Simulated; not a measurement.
# Scatterers in a linear Pb chain, part 2 of 4

Wanted: T(E), conductance and thermopower of the chain with each of a few defects.

DFT PBE, plane waves, PAW; relaxation of a chain's period (the session's first sound run).

So far. Step 2 (Relaxation of atoms and period): The cell's length comes to 2.919 Å with no moment.

## 3. Bands of the perfect wire

This step: DFT PBE, plane waves, PAW; channels and complex bands of a perfect chain.

At the relaxed period the Bloch states of the perfect chain are found at each energy: those that move forward count the open channels, and those that decay describe how a disturbance dies away inside the wire itself. An energy step of 0.035 eV is under the 0.039 eV that the program asks for its thermal average at 300 K.

input.yaml

```yaml
crystal:
  lattice:
    - [7.5, 0.0, 0.0]
    - [0.0, 7.5, 0.0]
    - [0.0, 0.0, 2.9190662316]
  atoms:
    - { symbol: Pb, position: [0.5, 0.5, 0.0] }
kpoints:
  mp_grid: { grid: [1, 1, 28] }
scf:
  occupations: { method: fermi_dirac, width: 0.05 }
hamiltonian:
  xc: pbe
output:
  transmission:
    e_range: [-2, 2]
    de: 0.035
    kmesh: [1, 1]
    reduced_basis: true
    leads: [[0, 0]]
```

Launch:

```bash
$ dft run input.yaml --threads 4 --pin off --max-ram 8192MiB --backend cpu --events-out ev --progress --plain --runs-dir out
```

Numbers of over 12 decimals in the logs are rounded to 6 here.

Output:

```text
[...]
Crystal: 1 atoms, lattice volume = 164.197 Å³
Basis set: ecut = 420 eV, 3225 PW (Γ)
Bands: 11, of which v1, the nominal top of the filled ones, is band 7 counted from 1 (6 counted from 0)
Symmetry: 16 space group operations
[...]
k-points: 15 of 28
[...]
SCF iter   1: F=—  HF=-11905.086194 eV  |F-HF|=—  |Δ(HF+E_count)|=         —  Δρ=1.69e-3  dr2=7.63e-3  ethr=1.77e-3  ⟨swp⟩=6.4  Hψ=1144  notcnv=0
[...]
SCF iter   6: F=-11905.085725 eV  HF=-11905.085725 eV  |F-HF|=1.45e-8  |Δ(HF+E_count)|=   4.73e-7  Δρ=3.84e-6  dr2=2.42e-8  ethr=7.14e-10  ⟨swp⟩=2.4  Hψ=723  notcnv=0
SCF 1 converged in 6 iterations: F = -11905.085725 eV  dr2 = 2.42e-8
[...]
transmission: 4 of 24 steps passed
transmission: 8 of 24 steps passed
[...]
transmission: 24 of 24 steps passed
SCF converged after 6 iterations
Free energy (F): -11905.085725 eV
[...]
Internal energy: -11905.072488 eV  (E = F + TS)
E sigma→0 (E₀):  -11905.079106 eV
Entropy (-TS):   -0.013237 eV (-13.237 meV/atom)
Fermi energy:    -1.289576 eV
[...]
--- Band table (eV; the first three rows and the last of 15) ---
  k-point 0: bands = [... 3 lower, -18.0051, -18.0051, -10.8085, -1.9874, -1.9874, 1.3856, 2.8894, 4.4379]
  k-point 1: bands = [... 3 lower, -18.0108, -18.0108, -10.7867, -1.9601, -1.9601, 1.4074, 2.9113, 4.4589]
  k-point 2: bands = [... 3 lower, -18.0274, -18.0274, -10.7213, -1.8786, -1.8786, 1.4727, 2.9768, 4.5219]
  k-point 14: bands = [... 3 lower, -18.1785, -17.7693, -6.9870, -3.6870, 1.4930, 1.4930, 5.2214, 5.2214]
--- Transmission ---
  basis      : 497 plane waves across, 4 finite elements along
  points     : 1, standing for a mesh of 1 x 1
  filling    : by the input's occupations and mesh, since the crystals that have channels conduct as metals do. If one of these is a semiconductor, that mesh has misplaced its level
  energies   : 115 from -2.000000 to 1.990000 eV about the Fermi level, 0.035000 eV apart; the leads are filled to 0.000000 eV, and channels, transmission and decay are at -0.005000 eV
  crystal 0  : Pb1, at the sites [0, 0], period 2.9191 Å: whole cells are its period
    offset         : up to 0.0000 Å between an atom of the period and one for which it stands
    filled         : 20.2 meV over the level at which it is neutral
    channels       : 3.000000e0 a spin
    conductance    : 4.1323e14 S/m² at 300 K; may be off by some 0.0 % by where its bands' edges are placed, 0.0 % from the distance to neutral
```

The job ended after 5.2 s (4 threads of Intel Xeon Platinum 8375C at 2.90GHz (Ice Lake), shared host; peak memory 0.49 GiB).

In the SCF lines HF is the Harris–Foulkes energy and dr2 the Hartree energy of the density residual, in eV; the loop may stop once dr2 is under the threshold and the program's other checks hold. Hψ counts applications of the Hamiltonian.

This step gave:

```
energy at zero smearing                                  : -11905.0791 eV
channels at the energy nearest the Fermi level, one spin : 3
conductance of the lead as this run defines it           : 3.000 G₀
band gap                                                 : 0 eV
```

Open channels of the lead, one spin against energy, zero at the Fermi level:

| energy (eV) | open channels of the lead, one spin |
| --- | --- |
| -2.00 | 1 |
| -1.90 | 1 |
| -1.79 | 1 |
| -1.69 | 1 |
| -1.58 | 1 |
| -1.48 | 1 |
| -1.37 | 1 |
| -1.23 | 1 |
| -1.12 | 1 |
| -1.02 | 1 |
| -0.92 | 1 |
| -0.81 | 1 |
| -0.70 | 1 |
| -0.60 | 3 |
| -0.49 | 3 |
| -0.39 | 3 |
| -0.28 | 3 |
| -0.18 | 3 |
| -0.07 | 3 |
| -0.01 | 3 |
| 0.07 | 3 |
| 0.17 | 3 |
| 0.28 | 3 |
| 0.38 | 3 |
| 0.48 | 3 |
| 0.59 | 3 |
| 0.69 | 3 |
| 0.80 | 3 |
| 0.91 | 3 |
| 1.01 | 3 |
| 1.11 | 3 |
| 1.22 | 3 |
| 1.36 | 3 |
| 1.47 | 3 |
| 1.57 | 3 |
| 1.68 | 3 |
| 1.78 | 3 |
| 1.89 | 3 |
| 1.99 | 3 |

The slowest values at each energy, most degenerate partners merged, listed up to 1.5 1/Å. The Im kz of the slowest decaying states by energy, zero at the Fermi level:

| energy (eV) | decay 1 (Å⁻¹) | decay 2 (Å⁻¹) | decay 3 (Å⁻¹) | decay 4 (Å⁻¹) |
| --- | --- | --- | --- | --- |
| -2.000 | 0.515 | 1.13 | 1.29 | 1.37 |
| -1.790 | 0.474 | 1.10 | 1.27 | 1.35 |
| -1.615 | 0.436 | 1.08 | 1.25 | 1.34 |
| -1.405 | 0.385 | 1.05 | 1.23 | 1.32 |
| -1.195 | 0.324 | 1.03 | 1.21 | 1.30 |
| -0.985 | 0.248 | 0.998 | 1.18 | 1.29 |
| -0.810 | 0.155 | 0.973 | 1.16 | 1.27 |
| -0.600 | 0.943 | 1.14 | 1.25 | 1.34 |
| -0.390 | 0.913 | 1.11 | 1.23 | 1.31 |
| -0.215 | 0.886 | 1.09 | 1.22 | 1.29 |
| -0.005 | 0.853 | 1.06 | 1.20 | 1.27 |
| 0.205 | 0.819 | 1.04 | 1.18 | 1.25 |
| 0.415 | 0.783 | 1.01 | 1.16 | 1.22 |
| 0.590 | 0.752 | 0.986 | 1.14 | 1.20 |
| 0.800 | 0.713 | 0.956 | 1.12 | 1.18 |
| 1.010 | 0.672 | 0.926 | 1.10 | 1.15 |
| 1.185 | 0.636 | 0.900 | 1.08 | 1.13 |
| 1.395 | 0.589 | 0.868 | 1.06 | 1.11 |
| 1.605 | 0.539 | 0.835 | 1.04 | 1.08 |
| 1.815 | 0.483 | 0.800 | 1.01 | 1.05 |

By hand: the program gives 4.1323 × 10^14 S/m² over the cell's cross-section of 56.25 Å² = 5.625 × 10^-19 m², so one cell conducts 2.324 × 10^-4 S. Divided by G0 = 2e²/h = 7.748 × 10^-5 S this is 3.00 G0, a resistance of 4.30 kΩ.

At the computed energy nearest the Fermi level there are 3 channels a spin, and the thermal average gives 3.00 G₀.

## 4. Relaxation of the scattering region, defect one Pb replaced by Re

This step: DFT PBE, plane waves, PAW; relaxation of a junction in a chain, ends held.

System of this step: linear Pb chain, one Pb replaced by Re. The cell holds 12 atoms: 11 Pb and 1 Re. Cell: a = 7.500 Å, b = 7.500 Å, c = 35.119 Å, α = 90.0°, β = 90.0°, γ = 90.0°. Regions: held atoms, 7 atoms (7 Pb); free atoms, 5 atoms (4 Pb and 1 Re). Vacuum lies along a and b. The structure's axis is c.

5 atoms at the defect are free to relax, while 7 stay where the perfect chain has them, so that the ends still repeat as a lead.

input.yaml

```yaml
crystal:
  lattice:
    - [7.5, 0.0, 0.0]
    - [0.0, 7.5, 0.0]
    - [0.0, 0.0, 35.1187947793]
  atoms:
    - { symbol: Pb, position: [0.5, 0.5, 0.0] }
    - { symbol: Pb, position: [0.5, 0.5, 0.083119772] }
    - { symbol: Pb, position: [0.5, 0.5, 0.166239545] }
    - { symbol: Pb, position: [0.5, 0.5, 0.249359317] }
    - { symbol: Pb, position: [0.5, 0.5, 0.33247909] }
    - { symbol: Pb, position: [0.5, 0.5, 0.415598862] }
    - { symbol: Re, position: [0.5, 0.5, 0.5], spin: 2.0 }
    - { symbol: Pb, position: [0.5, 0.5, 0.584401138] }
    - { symbol: Pb, position: [0.5, 0.5, 0.66752091] }
    - { symbol: Pb, position: [0.5, 0.5, 0.750640683] }
    - { symbol: Pb, position: [0.5, 0.5, 0.833760455] }
    - { symbol: Pb, position: [0.5, 0.5, 0.916880228] }
magnetization:
  spin_polarized: true
kpoints:
  mp_grid: { grid: [1, 1, 2] }
scf:
  occupations: { method: fermi_dirac, width: 0.05 }
hamiltonian:
  xc: pbe
relax:
  constraints: [{ sites: [0, 1, 2, 3, 9, 10, 11] }]
  f_tol: 0.03
  max_steps: 40
```

Output:

```text
[...]
Crystal: 12 atoms, lattice volume = 1975.432 Å³
Basis set: ecut = 420 eV, 38621 PW (Γ), exchange–correlation on 108×108×480 points (8 copies of the dense FFT grid, shifted against one another)
Bands: 103, of which v1, the nominal top of the filled ones, is band 85 counted from 1 (84 counted from 0)
Symmetry: 16 space group operations
[...]
k-points: 2
[...]
Starting moments: Σ|m| = 2 μB on 1 of 12 sites
[...]
SCF iter   1: F=—  HF=-141817.196586 eV  |F-HF|=—  |Δ(HF+E_count)|=         —  Δρ=5.84e-3 (↑5.84e-3 ↓5.74e-3)  dr2=5.85e0  dr2_m=3.00e-1  M=2.287 μB ∫|m|=2.620 μB  β_m=0.30  ethr=3.10e-3  ⟨swp⟩=6.8  Hψ=1614  notcnv=0  defer=2
[...]
SCF iter  12: F=-141817.638200 eV  HF=-141817.638203 eV  |F-HF|=2.98e-6  |Δ(HF+E_count)|=   6.31e-6  Δρ=5.54e-6 (↑4.19e-6 ↓5.54e-6)  dr2=3.66e-6  dr2_m=8.34e-8  M=3.485 μB ∫|m|=6.615 μB  ethr=5.10e-9  ⟨swp⟩=2.5  Hψ=1303  notcnv=0
SCF 1 converged in 12 iterations: F = -141817.638200 eV  dr2 = 3.66e-6
[...]
relax step   1: F+E_penalty+E_count = -141817.63819974 eV  Δ(F+E_penalty+E_count) = +0.000e0 eV  max|allowed force component| = 1.071e0 eV/Å  Δτ_max = 0.0000 Å  (12 SCF iters, dr2 threshold 2.25e-5 eV, accepted)
[...]
Starting moments: Σ|m| = 2 μB on 1 of 12 sites; this step starts from the density that it was given
[...]
SCF iter   6: F=-141817.932718 eV  HF=-141817.932716 eV  |F-HF|=2.55e-6  |Δ(HF+E_count)|=   3.38e-5  Δρ=1.53e-5 (↑1.53e-5 ↓1.35e-5)  dr2=1.20e-5  dr2_m=3.12e-6  M=3.289 μB ∫|m|=6.093 μB  ethr=2.07e-8  ⟨swp⟩=2.8  Hψ=1413  notcnv=0
SCF 2 converged in 6 iterations: F = -141817.932718 eV  dr2 = 1.20e-5
relax step   2: F+E_penalty+E_count = -141817.93271850 eV  Δ(F+E_penalty+E_count) = -2.945e-1 eV  max|allowed force component| = 2.895e-1 eV/Å  Δτ_max = 0.1961 Å  (6 SCF iters, dr2 threshold 7.16e-5 eV, accepted)
SCF iter   1: F=—  HF=-141817.940037 eV  |F-HF|=—  |Δ(HF+E_count)|=         —  Δρ=5.54e-4 (↑4.93e-4 ↓5.54e-4)  dr2=3.88e-2  dr2_m=2.02e-3  M=3.169 μB ∫|m|=5.944 μB  β_m=0.65  ethr=2.80e-4  ⟨swp⟩=5.0  Hψ=1173  notcnv=0  defer=8
[...]
SCF iter   8: F=-141817.943906 eV  HF=-141817.943906 eV  |F-HF|=8.87e-8  |Δ(HF+E_count)|=   5.48e-6  Δρ=3.38e-6 (↑3.11e-6 ↓3.38e-6)  dr2=7.61e-7  dr2_m=1.47e-7  M=3.255 μB ∫|m|=5.830 μB  ethr=1.59e-9  ⟨swp⟩=2.5  Hψ=1567  notcnv=0
SCF 3 converged in 8 iterations: F = -141817.943906 eV  dr2 = 7.61e-7
relax step   3: F+E_penalty+E_count = -141817.94390551 eV  Δ(F+E_penalty+E_count) = -1.119e-2 eV  max|allowed force component| = 2.135e-1 eV/Å  Δτ_max = 0.0731 Å  (8 SCF iters, dr2 threshold 5.24e-6 eV, accepted)
[...]
relax step   4: F+E_penalty+E_count = -141817.94899236 eV  Δ(F+E_penalty+E_count) = -5.087e-3 eV  max|allowed force component| = 5.984e-3 eV/Å  Δτ_max = 0.0250 Å  (5 SCF iters, dr2 threshold 3.33e-6 eV, accepted)
[...]
SCF iter   4: F=-141817.948995 eV  HF=-141817.948995 eV  |F-HF|=1.09e-8  |Δ(HF+E_count)|=   2.67e-7  Δρ=7.84e-7 (↑5.35e-7 ↓7.84e-7)  dr2=3.66e-8  dr2_m=6.73e-9  M=3.271 μB ∫|m|=5.903 μB  ethr=4.50e-11  ⟨swp⟩=2.0  Hψ=1583  notcnv=0
SCF 5 converged in 4 iterations: F = -141817.948995 eV  dr2 = 3.66e-8
relax step   5: F+E_penalty+E_count = -141817.94899472 eV  Δ(F+E_penalty+E_count) = -2.351e-6 eV  max|allowed force component| = 5.759e-3 eV/Å  Δτ_max = 0.0000 Å  (4 SCF iters, accepted)
SCF converged after 4 iterations
Magnetization: 3.2711 μB (86.1355 up, 82.8645 down)
Absolute magnetization: 5.9407 μB (∫|ρ↑−ρ↓|, with the PAW one-centre terms)
[...]
Per-site moments (μB) at R_I (Å): [(-0.058753, 1.204115), (0.044138, 1.204115), (-0.022898, 1.204115), (-0.030786, 1.204115), (0.100652, 1.245836), (-0.087480, 1.121924), (2.551433, 1.121924), (-0.087480, 1.121924), (0.100652, 1.245836), (-0.030786, 1.204115), (-0.022898, 1.204115), (0.044138, 1.204115)]
Free energy (F): -141817.948995 eV
[...]
Internal energy: -141817.819085 eV  (E = F + TS)
E sigma→0 (E₀):  -141817.884040 eV
Entropy (-TS):   -0.129909 eV (-10.826 meV/atom)
Fermi energy:    -1.257185 eV
[...]
--- Forces (eV/Å), atoms counted from 1 ---
  atom   1  Pb    -0.00000000    -0.00000000     0.00000000
  atom   2  Pb     0.00000000     0.00000000     0.10042822
  atom   3  Pb     0.00000000     0.00000000    -0.03058774
  atom   4  Pb     0.00000000     0.00000000     0.31862302
  atom   5  Pb     0.00000000    -0.00000000     0.00575906
  atom   6  Pb    -0.00000000     0.00000000    -0.00049615
  atom   7  Re    -0.00000000     0.00000000     0.00000000
  atom   8  Pb     0.00000000     0.00000000     0.00049615
  atom   9  Pb     0.00000000    -0.00000000    -0.00575906
  atom  10  Pb     0.00000000     0.00000000    -0.31862302
  atom  11  Pb     0.00000000     0.00000000     0.03058774
  atom  12  Pb     0.00000000     0.00000000    -0.10042822
  max |Σ_I F_I| component: 1.39e-17 eV/Å
--- Relaxed structure (5 steps of the walk, 5 accepted, 0 SCFs on fresh bases) ---
  F+E_penalty+E_count = -141817.94899472 eV   max|allowed force component| = 5.759e-3 eV/Å
  atoms:
    - { symbol: Pb, position: [0.5, 0.5, 0.0] }
    - { symbol: Pb, position: [0.5, 0.5, 0.083120] }
    - { symbol: Pb, position: [0.5, 0.5, 0.166240] }
    - { symbol: Pb, position: [0.5, 0.5, 0.249359] }
    - { symbol: Pb, position: [0.5, 0.5, 0.336554] }
    - { symbol: Pb, position: [0.5, 0.5, 0.422554] }
    - { symbol: Re, position: [0.5, 0.5, 0.500000] }
    - { symbol: Pb, position: [0.5, 0.5, 0.577446] }
    - { symbol: Pb, position: [0.5, 0.5, 0.663446] }
    - { symbol: Pb, position: [0.5, 0.5, 0.750641] }
    - { symbol: Pb, position: [0.5, 0.5, 0.833760] }
    - { symbol: Pb, position: [0.5, 0.5, 0.916880] }
```

Wall time 49 s (4 threads); peak memory 3.8 GiB.

Step by step:

| step | energy less that of the first step (eV) | largest force component (eV/Å) |
| --- | --- | --- |
| 1 | 0.0000 | 1.0706 |
| 2 | -0.2945 | 0.2895 |
| 3 | -0.3057 | 0.2135 |
| 4 | -0.3108 | 0.0060 |
| 5 | -0.3108 | 0.0058 |

The run keeps the 16 symmetry operations that it works with, so distortions that break them were not tested.

The atoms that moved most (Å):

| atom | dx | dy | dz | length |
| --- | --- | --- | --- | --- |
| Pb6 | 0.000 | 0.000 | 0.244 | 0.244 |
| Pb8 | 0.000 | 0.000 | -0.244 | 0.244 |
| Pb5 | 0.000 | 0.000 | 0.143 | 0.143 |
| Pb9 | 0.000 | 0.000 | -0.143 | 0.143 |

This step gave:

```yaml
energy_at_zero_smearing: -141817.8840 eV
total_moment: 3.271 μB
absolute_moment: 5.941 μB
```

Site moment by atom:

| atom | site moment (μB) |
| --- | --- |
| Pb1 | -0.06 |
| Pb2 | 0.04 |
| Pb3 | -0.02 |
| Pb4 | -0.03 |
| Pb5 | 0.10 |
| Pb6 | -0.09 |
| Re7 | 2.55 |
| Pb8 | -0.09 |
| Pb9 | 0.10 |
| Pb10 | -0.03 |
| Pb11 | -0.02 |
| Pb12 | 0.04 |

The largest force component on a free atom ends at 0.006 eV/Å, under the limit of 0.03. Re ends nearest to Pb at 2.72 Å and Pb at 2.72 Å; its sphere holds +2.55 μB.

(Part 2 of 4 ends here.)

[Logs are printed without paths, hosts, clocks, repeated set-up lines and the standing remarks that a program may print on its own settings, such as how far it seeks lower states.]

[Hosts, paths, dates, database ids (printed as entryN), source tags and the programs' standing remarks are cut or masked in the printed files.]
